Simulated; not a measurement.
# Simulated STM of Ag(100)-p(2x2)-C, hollow site, part 3 of 3

Wanted: filled- and empty-state images of Ag(100)-p(2x2)-C, hollow site.

Plane-wave DFT, PBE-D3(BJ), built-in PAW (the session's first sound run).

So far, work function, upper face (eV): step 2 (relaxing the slab) 4.80; step 3 (images and spectra) 4.82.

## Step 4: Varying the input

Level of this step: plane-wave DFT, PBE-D3(BJ), built-in PAW; Tersoff-Hamann images.

A run with a changed input: it repeats the earlier run that gave the images with kpoints.mp_grid.grid from [10, 10, 1] to [3, 3, 1]; its output block differs too.

The input, input.yaml:

```yaml
crystal:
  lattice:
    - [5.7841334701, 0.0, 0.0]
    - [0.0, 5.7841334701, 0.0]
    - [0.0, 0.0, 24.082332571]
  atoms:
    - { symbol: Ag, position: [0.25, 0.25, 0.3529558432] }
    - { symbol: Ag, position: [0.25, 0.75, 0.3529558432] }
    - { symbol: Ag, position: [0.75, 0.25, 0.3529558432] }
    - { symbol: Ag, position: [0.75, 0.75, 0.3529558432] }
    - { symbol: Ag, position: [0.0, 0.0, 0.4378728667] }
    - { symbol: Ag, position: [0.0, 0.5, 0.4378728667] }
    - { symbol: Ag, position: [0.5, 0.0, 0.4378728667] }
    - { symbol: Ag, position: [0.5, 0.5, 0.4378728667] }
    - { symbol: Ag, position: [0.25, 0.25, 0.5235330505] }
    - { symbol: Ag, position: [0.25, 0.75, 0.5227712915] }
    - { symbol: Ag, position: [0.75, 0.25, 0.5227712915] }
    - { symbol: Ag, position: [0.75, 0.75, 0.5242610026] }
    - { symbol: Ag, position: [-0.0089396605, -0.0089396605, 0.6111514318] }
    - { symbol: Ag, position: [-0.0089396605, 0.5089396605, 0.6111514318] }
    - { symbol: Ag, position: [0.5089396605, -0.0089396605, 0.6111514318] }
    - { symbol: Ag, position: [0.5089396605, 0.5089396605, 0.6111514318] }
    - { symbol: C, position: [0.25, 0.25, 0.6204088053] }
kpoints:
  mp_grid: { grid: [3, 3, 1] }
hamiltonian:
  xc: pbe
  dispersion: d3bj
scf:
  occupations: { method: fermi_dirac, width: 0.05 }
  convergence: { dr2_threshold: 1.0e-09 }
  n_extra_bands: 33
efield:
  axis: 3
  dipole_correction: true
  ramp_position: 0.97
  ramp_width: 0.06
output:
  band_densities: [{ e_range: [-0.5, 0] }, { e_range: [0, 0.5] }]
  write_potential: true
  write_density: true
  volumetric_format: npy
```

The run is started by

```bash
$ dft run input.yaml --threads 4 --pin off --max-ram 12288MiB --backend cpu --events-out ev --progress --plain --runs-dir out
```

Numbers of over 12 decimals in the logs are rounded to 6 here.

Log:

```text
[...]
Crystal: 17 atoms, lattice volume = 805.703 Å³
Basis set: ecut = 420 eV, 15845 PW (Γ)
Bands: 187, of which v1, the nominal top of the filled ones, is band 154 counted from 1 (153 counted from 0)
Symmetry: 8 space group operations
[...]
k-points: 3 of 9
[...]
SCF iter   1: F=—  HF=-121699.552752 eV  |F-HF|=—  |Δ(HF+E_count)|=         —  Δρ=2.48e-3  dr2=2.38e-1  ethr=1.77e-3  p=-0.123 e·Å  D=-2.77e-2 V/Å  ΔV_dip=0.67 eV  dr2_dipole=2.90e-2  V_vac-E_F(+/−)=4.78/4.11 eV  ⟨swp⟩=6.7  Hψ=2279  notcnv=0  defer=31
[...]
SCF iter  11: F=-121699.545785 eV  HF=-121699.545785 eV  |F-HF|=5.82e-11  |Δ(HF+E_count)|=   3.33e-9  Δρ=2.29e-7  dr2=6.52e-10  ethr=1.00e-12  p=-0.090 e·Å  D=-2.03e-2 V/Å  ΔV_dip=0.49 eV  dr2_dipole=2.22e-11  V_vac-E_F(+/−)=4.79/4.31 eV  ⟨swp⟩=17.3  Hψ=2670  notcnv=0
SCF 1 converged in 11 iterations: F = -121699.545785 eV  dr2 = 6.52e-10
[...]
SCF converged after 11 iterations
Free energy (F): -121699.545785 eV
[...]
Internal energy: -121699.509645 eV  (E = F + TS)
E sigma→0 (E₀):  -121699.527715 eV
Entropy (-TS):   -0.036140 eV (-2.126 meV/atom)
Fermi energy:    3.037452 eV
Dipole field:    D = -0.020279 V/Å  (p = -0.090295 e·Å, saw-weighted, corrected)
Work function:   Φ+ = 4.7950 eV   Φ− = 4.3066 eV
[...]
--- Band table (eV) ---
  k-point 0: bands = [... 150 lower, 1.9851, 2.5130, 2.5208, 3.0426, 3.0426, 3.1499, 3.4174, 3.4174, ... 29 higher]
  k-point 1: bands = [... 150 lower, 2.1300, 2.3667, 2.6706, 3.2123, 3.4614, 3.4703, 4.1266, 4.2158, ... 29 higher]
  k-point 2: bands = [... 150 lower, 1.1439, 1.5261, 2.2825, 2.6169, 2.8887, 3.2765, 4.0884, 4.7319, ... 29 higher]
--- Band densities, each state counted as filled ---
  window                                       electrons  max residual (eV)  cut levels
  e_range: [-0.5, 0]                            2.666667             9.0e-7           0
  e_range: [0, 0.5]                             4.666667             2.1e-5           0
```

The job ended after 12 s (4 threads of Intel Xeon Platinum 8488C (Sapphire Rapids), shared host; peak memory 2.1 GiB; 45 s of CPU time).

| quantity | this run | earlier run | difference |
| --- | --- | --- | --- |
| work function, upper face (eV) | 4.795 | 4.824 | -0.030 |
| work function, lower face (eV) | 4.307 | 4.353 | -0.046 |
| dipole along the normal (e·Å) | -0.09029 | -0.08721 | -0.0031 |
| decay constant at -0.5 V (Å⁻¹) | 1.189 | 1.185 | 0.0045 |
| corrugation at -0.5 V, setpoint from 3 Å (Å) | 0.3565 | 0.4429 | -0.086 |
| decay constant at +0.5 V (Å⁻¹) | 1.178 | 1.164 | 0.013 |
| corrugation at +0.5 V, setpoint from 3 Å (Å) | 0.2010 | 0.2268 | -0.026 |

What moves beyond 0.01 in its unit (for the dipole 0.5 % and 5e-5 e·Å, for corrugations under 0.1 Å a tenth of their size): corrugation at -0.5 V, setpoint from 3 Å (-0.0864 Å), dipole along the normal (-0.00308 e·Å), work function, lower face (-0.0462 eV), work function, upper face (-0.0295 eV) and corrugation at +0.5 V, setpoint from 3 Å (-0.0258 Å), among others.

The change shows in the results, which are not taken further.

## Step 5: A changed input

Another changed input: it repeats the earlier run that gave the images with scf.occupations.method from fermi_dirac to tetrahedron_uncorrected, scf.occupations.width from 0.05 removed and scf.algorithm to density_mixing; its output block differs too.

Changes to input.yaml since step 4:

```diff
@@ -24,3 +24,3 @@
 kpoints:
-  mp_grid: { grid: [3, 3, 1] }
+  mp_grid: { grid: [10, 10, 1] }
 hamiltonian:
@@ -29,5 +29,6 @@
 scf:
-  occupations: { method: fermi_dirac, width: 0.05 }
+  occupations: { method: tetrahedron_uncorrected }
   convergence: { dr2_threshold: 1.0e-09 }
   n_extra_bands: 33
+  algorithm: density_mixing
 efield:
```

Log:

```text
[...]
Crystal: 17 atoms, lattice volume = 805.703 Å³
Basis set: ecut = 420 eV, 15845 PW (Γ)
Bands: 187, of which v1, the nominal top of the filled ones, is band 154 counted from 1 (153 counted from 0)
Symmetry: 8 space group operations
[...]
k-points: 21 of 100
[...]
SCF iter   1: F=—  HF=-121699.772352 eV  |F-HF|=—  |Δ(HF+E_count)|=         —  Δρ=2.26e-3  dr2=2.55e-1  ethr=1.77e-3  p=-0.123 e·Å  D=-2.77e-2 V/Å  ΔV_dip=0.67 eV  dr2_dipole=8.46e-2  V_vac-E_F(+/−)=4.86/4.20 eV  ⟨swp⟩=7.1  Hψ=16084  notcnv=0  defer=178
[...]
SCF iter  16: F=-121699.770791 eV  HF=-121699.770791 eV  |F-HF|=4.80e-10  |Δ(HF+E_count)|=  4.07e-10  Δρ=1.04e-7  dr2=1.84e-10  ethr=1.00e-12  p=-0.086 e·Å  D=-1.93e-2 V/Å  ΔV_dip=0.46 eV  dr2_dipole=1.96e-11  V_vac-E_F(+/−)=4.83/4.37 eV  ⟨swp⟩=9.7  Hψ=13438  notcnv=0
SCF 1 converged in 16 iterations: F = -121699.770791 eV  dr2 = 1.84e-10
[...]
SCF converged after 16 iterations
Stability not checked: this state was not tested for a lower state beside it, because the mixer in use, unlike msr1, does not test its closes by its own steps (another_mixer; see scf.mixing.algorithm and scf.lower_state_search)
Free energy (F): -121699.770791 eV
[...]
Internal energy: -121699.770791 eV  (E = F + TS)
E sigma→0 (E₀):  -121699.770791 eV
Fermi energy:    2.974125 eV
Dipole field:    D = -0.019258 V/Å  (p = -0.085747 e·Å, saw-weighted, corrected)
Work function:   Φ+ = 4.8299 eV   Φ− = 4.3661 eV
[...]
--- Band table (eV; the first three rows and the last of 21) ---
  k-point 0: bands = [... 150 lower, 1.9659, 2.5722, 2.5897, 3.0914, 3.0914, 3.1362, 3.4243, 3.4243, ... 29 higher]
  k-point 1: bands = [... 150 lower, 2.0180, 2.1664, 2.6519, 3.1439, 3.1632, 3.4524, 3.5024, 3.7410, ... 29 higher]
  k-point 2: bands = [... 150 lower, 2.1456, 2.2732, 2.7389, 2.8566, 3.2741, 3.7318, 3.7344, 3.9605, ... 29 higher]
  k-point 20: bands = [... 150 lower, 0.9402, 1.2121, 2.1074, 2.7695, 2.7695, 3.1173, 3.5076, 5.0530, ... 29 higher]
--- Band densities, each state counted as filled ---
  window                                       electrons  max residual (eV)  cut levels
  e_range: [-0.5, 0]                            2.840000             4.6e-6           0
  e_range: [0, 0.5]                             2.160000             5.2e-6           0
```

Elapsed: 87 s, on 4 threads; peak memory 4.9 GiB; 5.7 min of CPU time.

| quantity | this run | earlier run | difference |
| --- | --- | --- | --- |
| work function, upper face (eV) | 4.830 | 4.824 | 0.0054 |
| work function, lower face (eV) | 4.366 | 4.353 | 0.013 |
| dipole along the normal (e·Å) | -0.08575 | -0.08721 | 0.0015 |
| decay constant at -0.5 V (Å⁻¹) | 1.185 | 1.185 | -8.3e-5 |
| corrugation at -0.5 V, setpoint from 3 Å (Å) | 0.4355 | 0.4429 | -0.0075 |
| decay constant at +0.5 V (Å⁻¹) | 1.166 | 1.164 | 0.0020 |
| corrugation at +0.5 V, setpoint from 3 Å (Å) | 0.2496 | 0.2268 | 0.023 |

What moves beyond 0.01 in its unit (for the dipole 0.5 % and 5e-5 e·Å, for corrugations under 0.1 Å a tenth of their size): dipole along the normal (+0.00146 e·Å), corrugation at +0.5 V, setpoint from 3 Å (+0.0228 Å) and work function, lower face (+0.0133 eV).

The change shows in the results, which are not taken further.

## Step 6: Results

```yaml
work_function: 4.82 eV
filled_states_sample_bias_minus_0p1_v_setpoint_the_mean_density_at_3_a: corrugation 0.81 Å, highest over C
filled_states_sample_bias_minus_0p1_v_setpoint_the_mean_density_at_4p5_a: corrugation 0.57 Å, highest over C
filled_states_sample_bias_minus_0p5_v_setpoint_the_mean_density_at_3_a: corrugation 0.44 Å, highest over C
filled_states_sample_bias_minus_0p5_v_setpoint_the_mean_density_at_4p5_a: corrugation 0.19 Å, highest over C
filled_states_sample_bias_minus_1_v_setpoint_the_mean_density_at_3_a: corrugation 0.39 Å, highest over C
filled_states_sample_bias_minus_1_v_setpoint_the_mean_density_at_4p5_a: corrugation 0.17 Å, highest over C
empty_states_sample_bias_plus_0p1_v_setpoint_the_mean_density_at_3_a: corrugation 0.41 Å, highest over C
empty_states_sample_bias_plus_0p1_v_setpoint_the_mean_density_at_4p5_a: corrugation 0.27 Å, highest over C
empty_states_sample_bias_plus_0p5_v_setpoint_the_mean_density_at_3_a: corrugation 0.23 Å, highest over C
empty_states_sample_bias_plus_0p5_v_setpoint_the_mean_density_at_4p5_a: corrugation 0.15 Å, highest over C
empty_states_sample_bias_plus_1_v_setpoint_the_mean_density_at_3_a: corrugation 0.34 Å, highest over C
empty_states_sample_bias_plus_1_v_setpoint_the_mean_density_at_4p5_a: corrugation 0.28 Å, highest over C
```

**Reading.** The bright spots lie over C in the filled states and over C in the empty states, with corrugations from 0.15 to 0.81 Å. Between 3 and 5 Å the density falls as exp(−2κz) with κ from 1.14 to 1.24 Å⁻¹, so the current drops by a factor of 9.8 to 12 per ångström. Windows of 0.1 eV or less hold few states of the mesh, so their images are sensitive to sampling. The Tersoff-Hamann model takes an s-wave tip and leaves out forces between tip and sample. The in-plane cell was held at the value typed in, not relaxed. Spin-orbit coupling is left out, which matters for the bands of elements this heavy.

[Logs are printed without paths, hosts, clocks, repeated set-up lines and the standing remarks that a program may print on its own settings, such as how far it seeks lower states.]

[Hosts, paths, dates, database ids (printed as entryN), source tags and the programs' standing remarks are cut or masked in the printed files.]
